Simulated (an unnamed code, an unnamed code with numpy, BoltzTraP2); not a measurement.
# Sr2TeS (invented, alpha-NaFeO2 type): band edges, effective masses and transport, part 3 of 3

How do electrons and holes move in Sr2TeS (invented, alpha-NaFeO2 type)? Find the band edges, their curvature and the transport coefficients against doping.

unnamed code; DFT LDA, scalar-relativistic, plane waves, PAW.

So far, gap on the ground-state mesh (eV): step 2 (a first look on a coarse mesh) 1.90; step 3 (rough relaxation) 1.33; step 4 (relaxation) 1.36; step 5 (tight relaxation) 1.37.

## 8. Transport from the interpolated bands

Boltzmann transport with one relaxation time: doping only moves the chemical potential, and τ drops out of the Seebeck and Hall coefficients.

This step: DFT LDA, scalar-relativistic, plane waves, PAW (unnamed code with numpy post-processing).

Numbers from this step:

```yaml
hole_density_of_states_mass_at_300_k: 1.02 m_e, all valleys
electron_density_of_states_mass_at_300_k: 0.944 m_e, all valleys; rough where light
gap_used: 1.329 eV
```

Rigid bands, constant relaxation time; rows that the mesh does not resolve are left out; y agrees with x. Transport, by row, the first 40 of 48 rows:

```tsv
T (K)	doping (cm^-3, + holes)	mu - E_VBM (eV)	S x (uV/K)	S z (uV/K)	sigma/tau x (1/(Ω m s))	sigma/tau z (1/(Ω m s))	kappa_e/tau x (W/(m K s))	kappa_e/tau z (W/(m K s))	S² sigma/tau x (W/(m K² s))	S² sigma/tau z (W/(m K² s))	R_H, B along z (cm³/C)	Lorenz number (1e-8 V²/K²)	conductivity mass (m_e)	minority/majority carriers	mean S with tau ~ 1/DOS (uV/K)
300	-1.00e21	1.689	-29	-29.3	6.64e19	6.29e19	4.77e14	4.52e14	5.58e10	5.39e10	-0.00536	2.4	0.432	1.10e-30	-15.4
300	-3.00e20	1.495	-62	-62.6	2.19e19	2.05e19	1.50e14	1.41e14	8.42e10	8.05e10	-0.0177	2.28	0.394	6.60e-27	-39.1
300	-1.00e20	1.404	-115.3	-116.4	7.66e18	7.12e18	4.83e13	4.50e13	1.02e11	9.64e10	-0.0528	2.11	0.377	6.60e-25	-81.3
300	-3.00e19	1.348	-197.6	-198.9	2.37e18	2.18e18	1.38e13	1.28e13	9.24e10	8.64e10	-0.176	1.95	0.367	2.00e-23	-155.4
300	-1.00e19	1.311	-285	-286.6	7.98e17	7.34e17	4.50e12	4.16e12	6.49e10	6.03e10	-0.526	1.88	0.363	2.40e-22	-239.9
300	-3.00e18	1.278	-386.1	-387.8	2.41e17	2.21e17	1.34e12	1.23e12	3.59e10	3.32e10	-1.75	1.85	0.361	3.00e-21	-339.8
300	-1.00e18	1.248	-480.1	-481.7	8.03e16	7.37e16	4.44e11	4.10e11	1.85e10	1.71e10	-5.26	1.85	0.361	2.80e-20	-433.4
300	-1.00e17	1.188	-678.1	-679.8	8.04e15	7.38e15	4.43e10	4.09e10	3.70e9	3.41e9	-52.5	1.84	0.361	2.80e-18	-631.3
300	1.00e17	0.1434	697.5	688.7	5.26e15	2.88e15	2.98e10	1.51e10	2.56e9	1.37e9	92.4	1.86	0.631	2.80e-18	639.4
300	1.00e18	0.0836	499.4	490.6	5.26e16	2.88e16	2.98e11	1.51e11	1.31e10	6.93e9	9.23	1.86	0.631	2.80e-20	441.5
300	3.00e18	0.0546	405.5	396.6	1.58e17	8.62e16	8.96e11	4.53e11	2.59e10	1.36e10	3.07	1.86	0.632	3.00e-21	347.9
300	1.00e19	0.0211	304.2	295.3	5.24e17	2.85e17	3.00e12	1.51e12	4.85e10	2.48e10	0.918	1.88	0.635	2.50e-22	247.8
300	3.00e19	-0.0136	216	206.9	1.56e18	8.35e17	9.14e12	4.57e12	7.27e10	3.58e10	0.303	1.93	0.642	2.10e-23	162.5
300	1.00e20	-0.0649	131.2	121.8	5.04e18	2.59e18	3.14e13	1.52e13	8.67e10	3.84e10	0.0888	2.05	0.667	8.80e-25	83.6
300	3.00e20	-0.1394	74.8	64.2	1.39e19	6.56e18	9.40e13	4.18e13	7.77e10	2.70e10	0.0292	2.23	0.738	1.60e-26	32.8
300	1.00e21	-0.2719	41.6	17.7	3.75e19	1.37e19	2.69e14	8.59e13	6.50e10	4.29e9	0.0088	2.34	0.954	2.90e-29	-0.6
600	-1.00e21	1.683	-57.2	-58	6.56e19	6.23e19	8.99e14	8.55e14	2.15e11	2.09e11	-0.00537	2.28	0.437	6.10e-16	-31.9
600	-3.00e20	1.481	-114.4	-115.3	2.15e19	2.02e19	2.69e14	2.53e14	2.81e11	2.68e11	-0.0178	2.09	0.402	9.90e-14	-78.6
600	-1.00e20	1.377	-188.6	-189.8	7.42e18	6.94e18	8.66e13	8.12e13	2.64e11	2.50e11	-0.0531	1.95	0.388	2.30e-12	-145.3
600	-3.00e19	1.296	-283.6	-284.9	2.26e18	2.11e18	2.54e13	2.38e13	1.82e11	1.71e11	-0.177	1.87	0.382	3.60e-11	-236.4
600	-1.00e19	1.234	-375.5	-377	7.59e17	7.06e17	8.41e12	7.87e12	1.07e11	1.00e11	-0.53	1.85	0.38	3.60e-10	-327.1
600	-3.00e18	1.17	-478.3	-479.8	2.28e17	2.12e17	2.52e12	2.35e12	5.22e10	4.88e10	-1.77	1.84	0.379	4.10e-9	-429.4
600	-1.00e18	1.113	-572.7	-574.2	7.61e16	7.07e16	8.38e11	7.83e11	2.50e10	2.33e10	-5.3	1.84	0.379	3.70e-8	-523.6
600	-1.00e17	0.9933	-771	-772.5	7.61e15	7.07e15	8.39e10	7.83e10	4.52e9	4.22e9	-53	1.84	0.379	3.70e-6	-721.9
600	1.00e17	0.3472	797.6	777.8	4.77e15	2.35e15	5.42e10	2.08e10	3.04e9	1.42e9	90.4	1.81	0.71	3.70e-6	729.2
600	1.00e18	0.228	599.3	579.5	4.77e16	2.35e16	5.41e11	2.07e11	1.71e10	7.90e9	9.04	1.81	0.711	3.70e-8	530.9
600	3.00e18	0.1708	504.9	485.1	1.43e17	7.04e16	1.62e12	6.21e11	3.65e10	1.66e10	3.01	1.81	0.711	4.10e-9	436.6
600	1.00e19	0.1072	402	382.1	4.76e17	2.33e17	5.41e12	2.06e12	7.68e10	3.41e10	0.903	1.81	0.714	3.60e-10	333.9
600	3.00e19	0.0466	309.8	289.5	1.42e18	6.89e17	1.63e13	6.14e12	1.36e11	5.77e10	0.3	1.83	0.72	3.70e-11	242.1
600	1.00e20	-0.0283	214.3	192.5	4.60e18	2.17e18	5.43e13	1.98e13	2.11e11	8.04e10	0.0896	1.88	0.744	2.60e-12	147.5
600	3.00e20	-0.1162	139.5	112.9	1.29e19	5.62e18	1.61e14	5.35e13	2.50e11	7.16e10	0.0297	2	0.809	1.60e-13	73.1
600	1.00e21	-0.2549	82.3	37.4	3.56e19	1.19e19	4.79e14	1.22e14	2.41e11	1.66e10	0.00889	2.17	1.02	3.30e-15	15.8
900	-1.00e21	1.671	-83.6	-84.6	6.46e19	6.14e19	1.26e15	1.20e15	4.51e11	4.39e11	-0.00539	2.16	0.444	7.60e-11	-49.4
900	-3.00e20	1.458	-155	-156.1	2.09e19	1.97e19	3.72e14	3.52e14	5.03e11	4.81e11	-0.0178	1.98	0.412	4.00e-9	-112.4
900	-1.00e20	1.333	-237.3	-238.6	7.18e18	6.74e18	1.21e14	1.14e14	4.05e11	3.84e11	-0.0534	1.88	0.401	6.00e-8	-190
900	-3.00e19	1.225	-336.2	-337.6	2.18e18	2.04e18	3.60e13	3.39e13	2.46e11	2.33e11	-0.178	1.84	0.396	8.00e-7	-286.6
900	-1.00e19	1.136	-429.4	-430.8	7.29e17	6.83e17	1.20e13	1.13e13	1.34e11	1.27e11	-0.533	1.83	0.395	7.60e-6	-379.1
900	-3.00e18	1.041	-532.5	-534	2.19e17	2.05e17	3.62e12	3.39e12	6.21e10	5.85e10	-1.78	1.84	0.394	8.60e-5	-482.1
900	-1.00e18	0.9553	-626.2	-628.1	7.31e16	6.84e16	1.30e12	1.17e12	2.87e10	2.70e10	-5.32	1.95	0.394	7.80e-4	-576.1
900	-1.00e17	0.7819	-747.3	-787.3	8.14e15	7.47e15	1.10e12	5.38e11	4.55e9	4.63e9	-44.2	12.8	-	0.068	-729.1
```

Mean of the diagonal. The Seebeck coefficient by p-type doping:

```tsv
p-type doping (cm^-3)	300 K (μV/K)	600 K (μV/K)	900 K (μV/K)
1.0e17	695	791	586
1.0e18	496	593	649
3.0e18	402	498	557
1.0e19	301	395	454
3.0e19	213	303	361
1.0e20	128	207	262
3.0e20	71.2	131	178
1.0e21	33.7	67.3	102
```

The density of states has structure finer than the step of the table below, so its rows give means over 0.1 eV, whole bins alone (the curve runs from -1.5 to 2.82 eV). Peaks (eV: height): -1.48: 6.75, -0.76: 3.72.

Density of states against energy, zero at the valence-band maximum; means over each step:

```tsv
energy (eV)	density of states (states/eV/cell)
-1.4	6.38
-1.3	5.65
-1.2	4.47
-1.1	3.98
-1.0	3.13
-0.9	2.76
-0.8	3.18
-0.7	3.34
-0.6	2.35
-0.5	1.85
-0.4	1.58
-0.3	1.05
-0.2	0.591
-0.1	0.314
0.0	0.0632
0.1	0
0.2	0
0.3	0
0.4	0
0.5	0
0.6	0
0.7	0
0.8	0
0.9	0
1.0	0
1.1	0
1.2	0
1.3	0.0176
1.4	0.196
1.5	0.331
1.6	0.442
1.7	0.547
1.8	0.647
1.9	0.755
2.0	0.866
2.1	0.977
2.2	1.10
2.3	1.25
2.4	1.52
2.5	1.66
2.6	1.63
2.7	1.63
```

Settings: bands on 18×18×18 points, 3244 star functions (5 a point), sums on 120×120×120; no shift of the gap.

The thermal density-of-states mass of electrons, 0.94 mₑ, agrees with 0.92 mₑ from the curvature and the valley count.

## 9. BoltzTraP2

A public code on the same bands checks the own sums.

This step: DFT LDA, scalar-relativistic, plane waves, PAW; rigid bands, constant relaxation time (BoltzTraP2 26.3.1).

Started as:

```
btp2 -vv -n 2 interpolate -m 5 -e -0.1 -E 0.1 boltztrap.boltztrap
btp2 -vv -n 2 integrate interpolation.bt2 250:800:250
```

Numbers of over 12 decimals in the logs are rounded to 6 here.

The program printed:

```text
[... loader messages cut ...]
INFO    │ successfully loaded a VASP calculation
INFO    │ Fermi energy: 0.290225
INFO    │ Number of independent second-order linear response tensors: 2
INFO    │ Nvalence (before BANDANA) = 42.0
INFO    │ BANDANA output
INFO    │ 16 0.168175 0.197259 True
INFO    │ 17 0.185405 0.197872 True
INFO    │ 18 0.193879 0.247646 True
INFO    │ 19 0.206606 0.265806 True
INFO    │ 20 0.211965 0.265806 True
INFO    │ 21 0.314645 0.396956 True
INFO    │ 22 0.369707 0.418240 True
INFO    │ 23 0.383104 0.452562 True
INFO    │ 24 0.385315 0.473859 True
INFO    │ Nvalence (after BANDANA chops off low and high lying bands) = 10.0
INFO    │ there are 580 irreducible k points in the input
INFO    │ 2900 irreducible k points have been requested
INFO    │ 12 unique rotations
INFO    │ 34800 total k points in the sphere
INFO    │ 3054 irreducible k points have been generated
INFO    │ the interpolation took 0.889 s
INFO    │ about to save the results to <dir>
INFO    │ saving the results took 0.138 s
INFO    │ successfully loaded a BT2 calculation
INFO    │ Fermi energy: 0.290225
INFO    │ sucessfully loaded interpolation.bt2
INFO    │ rebuilding the bands took 1.59 s
INFO    │ computing the DOS took 0.564 s
INFO    │ smoothing the DOS took 0.000522 s
INFO    │ Temperatures: [250. 500. 750.]
INFO    │ Fermi level from DFT: 0.290225
INFO    │ Refined Fermi level: 0.290340
INFO    │ Intrinsic chemical potential for each T: [0.29034008 0.29034008 0.29034008]
INFO    │ Chemical potentials: [0.19031295 0.19070831 0.19110367 0.19149904 0.1918944  0.19228977
INFO    │  ...
INFO    │ computing the FD moments took 0.19 s
INFO    │ trace output file: interpolation.trace
INFO    │ conductivity/seebeck output file: interpolation.condtens
INFO    │ Hall coefficient output file: interpolation.halltens
INFO    │ JSON output file: interpolation.btj
```

Elapsed: 6.7 s, on 2 threads of Intel Xeon 6975P-C (Granite Rapids), shared host; peak memory 1.1 GiB; 8.7 s of CPU time.

Resolved: 1.6 or more steps of the interpolation mesh to the thermal or Fermi wavevector, and some 400 points in the thermal shell; interpolated between the rows of .condtens and .halltens to the stated doping; y agrees with x. Transport, by row:

```tsv
T (K)	doping (cm^-3, + holes)	mu - E_VBM (eV)	S x (uV/K)	S z (uV/K)	sigma/tau x (1/(Ω m s))	sigma/tau z (1/(Ω m s))	kappa_e/tau x (W/(m K s))	kappa_e/tau z (W/(m K s))	R_H xyz, B along z (cm³/C)	resolved by the mesh
250	-1.00e21	1.69	-24.9	-25.8	6.70e19	6.25e19	3.95e14	3.83e14	-0.00531	yes
250	-3.00e20	1.496	-53.8	-53.7	2.22e19	2.05e19	1.26e14	1.20e14	-0.0175	yes
250	-1.00e20	1.407	-99.2	-99.6	7.69e18	7.14e18	4.18e13	3.84e13	-0.0528	no
250	-3.00e19	1.354	-175.5	-177.4	2.43e18	2.22e18	1.18e13	1.09e13	-0.172	no
250	-1.00e19	1.322	-261.5	-263.6	8.27e17	7.52e17	3.82e12	3.50e12	-0.513	no
250	-1.00e18	1.268	-455.8	-457.8	8.35e16	7.57e16	3.75e11	3.44e11	-5.11	no
250	1.00e18	0.0636	473.1	464.3	5.30e16	2.99e16	2.56e11	1.32e11	9.36	yes
250	1.00e19	0.0106	279.3	269.6	5.27e17	2.95e17	2.60e12	1.34e12	0.932	yes
250	3.00e19	-0.0202	194.9	183.3	1.56e18	8.60e17	7.85e12	4.08e12	0.308	yes
250	1.00e20	-0.0686	113	105.6	5.12e18	2.63e18	2.73e13	1.36e13	0.0893	yes
250	3.00e20	-0.1416	58.9	54.2	1.42e19	6.65e18	8.00e13	3.68e13	0.0289	yes
250	1.00e21	-0.2739	37.5	15.3	3.67e19	1.40e19	2.33e14	7.62e13	0.00878	yes
500	-1.00e21	1.685	-48.1	-48.9	6.60e19	6.25e19	7.65e14	7.29e14	-0.00537	yes
500	-3.00e20	1.487	-98.2	-99.6	2.17e19	2.03e19	2.31e14	2.17e14	-0.0177	yes
500	-1.00e20	1.388	-167.6	-168.8	7.53e18	6.99e18	7.46e13	6.97e13	-0.0528	yes
500	-3.00e19	1.316	-259.8	-261.4	2.31e18	2.14e18	2.18e13	2.03e13	-0.175	yes
500	-1.00e19	1.263	-350.9	-352.7	7.78e17	7.17e17	7.19e12	6.68e12	-0.523	yes
500	-1.00e18	1.161	-547.6	-549.5	7.81e16	7.19e16	7.15e11	6.63e11	-5.23	yes
500	1.00e18	0.1764	572.1	555.9	4.95e16	2.53e16	4.65e11	2.01e11	9.07	yes
500	1.00e19	0.0752	375.2	358.9	4.93e17	2.51e17	4.66e12	2.01e12	0.906	yes
500	3.00e19	0.0233	283.7	267.4	1.47e18	7.39e17	1.40e13	5.99e12	0.301	yes
500	1.00e20	-0.0432	190	173.3	4.77e18	2.32e18	4.72e13	1.94e13	0.0892	yes
500	3.00e20	-0.1259	118.8	99	1.33e19	5.97e18	1.41e14	5.20e13	0.0295	yes
500	1.00e21	-0.2615	69.3	29.6	3.62e19	1.25e19	4.17e14	1.12e14	0.00889	yes
750	-1.00e21	1.678	-70.8	-71.7	6.51e19	6.19e19	1.08e15	1.03e15	-0.00538	yes
750	-3.00e20	1.471	-135.8	-137.3	2.12e19	2.00e19	3.22e14	3.04e14	-0.0178	yes
750	-1.00e20	1.357	-214.8	-216.4	7.32e18	6.83e18	1.05e14	9.83e13	-0.0531	yes
750	-3.00e19	1.263	-312	-313.8	2.23e18	2.08e18	3.09e13	2.90e13	-0.176	yes
750	-1.00e19	1.187	-404.7	-406.5	7.47e17	6.94e17	1.03e13	9.62e12	-0.529	yes
750	-1.00e18	1.036	-602.2	-604	7.49e16	6.96e16	1.02e12	9.58e11	-5.28	yes
750	1.00e18	0.3112	633.8	606.3	4.51e16	2.09e16	6.40e11	2.10e11	9.09	yes
750	1.00e19	0.1609	436.3	408.6	4.49e17	2.07e17	6.40e12	2.08e12	0.908	yes
750	3.00e19	0.0868	343.5	315.4	1.34e18	6.12e17	1.92e13	6.17e12	0.302	yes
750	1.00e20	-0.0013	245.8	216.3	4.36e18	1.94e18	6.38e13	1.99e13	0.0904	yes
750	3.00e20	-0.0984	166.6	132.2	1.23e19	5.06e18	1.88e14	5.41e13	0.03	yes
750	1.00e21	-0.2431	101.7	51.1	3.45e19	1.10e19	5.67e14	1.38e14	0.00889	yes
```

## 10. Outcome

| Quantity | Value |
| --- | --- |
| gap | 1.329 eV, indirect |
| valence-band maximum | Γ |
| conduction-band minimum | F |
| electron masses (mₑ) | 0.245, 0.274, 1.3 |
| electron valleys | 3 |
| hole masses along [100], from the top branch down (mₑ) | 0.802, 0.186 |
| hole masses along [001], from the top branch down (mₑ) | 0.827, 0.827 |
| Seebeck coefficient at 300 K, n-type 1e19 cm⁻³ (x, y, z) | -285, -285, -287 µV/K |
| Seebeck coefficient at 300 K, p-type 1e19 cm⁻³ (x, y, z) | 304, 304, 295 µV/K |

What this shows: Sr2TeS (invented, alpha-NaFeO2 type) has an indirect gap of 1.33 eV at this level, from Γ to F, with conductivity masses of 0.35 mₑ (from the curvature) for electrons and 0.63 mₑ (thermal average) for holes. The conduction valley is strongly anisotropic: its heaviest mass is 5.3 times its lightest. The valence top is 2-fold degenerate, so holes have several branches whose masses depend on direction. At 1e20 cm⁻³ and 300 K the power factor over τ is larger for electrons, by a factor of 1.4; equal relaxation times are assumed, which favours heavy bands. Between 1e17 and 1e18 cm⁻³ the Seebeck coefficient of holes falls by 198 µV/K, the (k/e) ln 10 = 198 µV/K a decade of a non-degenerate gas. The Lorenz number goes from 1.86 there (1.86 for one parabolic band at constant τ) to 2.34 at 1e21 cm⁻³, near the degenerate limit of 2.44, in 1e-8 V²/K². Semilocal functionals usually give gaps that are too small, and light masses that are too light along with them. Spin–orbit coupling is left out, which can shift and split bands of the heavier elements. The structure was built on a prototype and is not known to exist; its stability against other structures was not tested.

[Launcher and loader lines and one remark on files are left out of these logs.]

[Logs are printed without paths, hosts, clocks, repeated set-up lines and the standing remarks that a program may print on its own settings, such as how far it seeks lower states.]

[Hosts, paths, dates, database ids (printed as entryN), source tags and the programs' standing remarks are cut or masked in the printed files.]
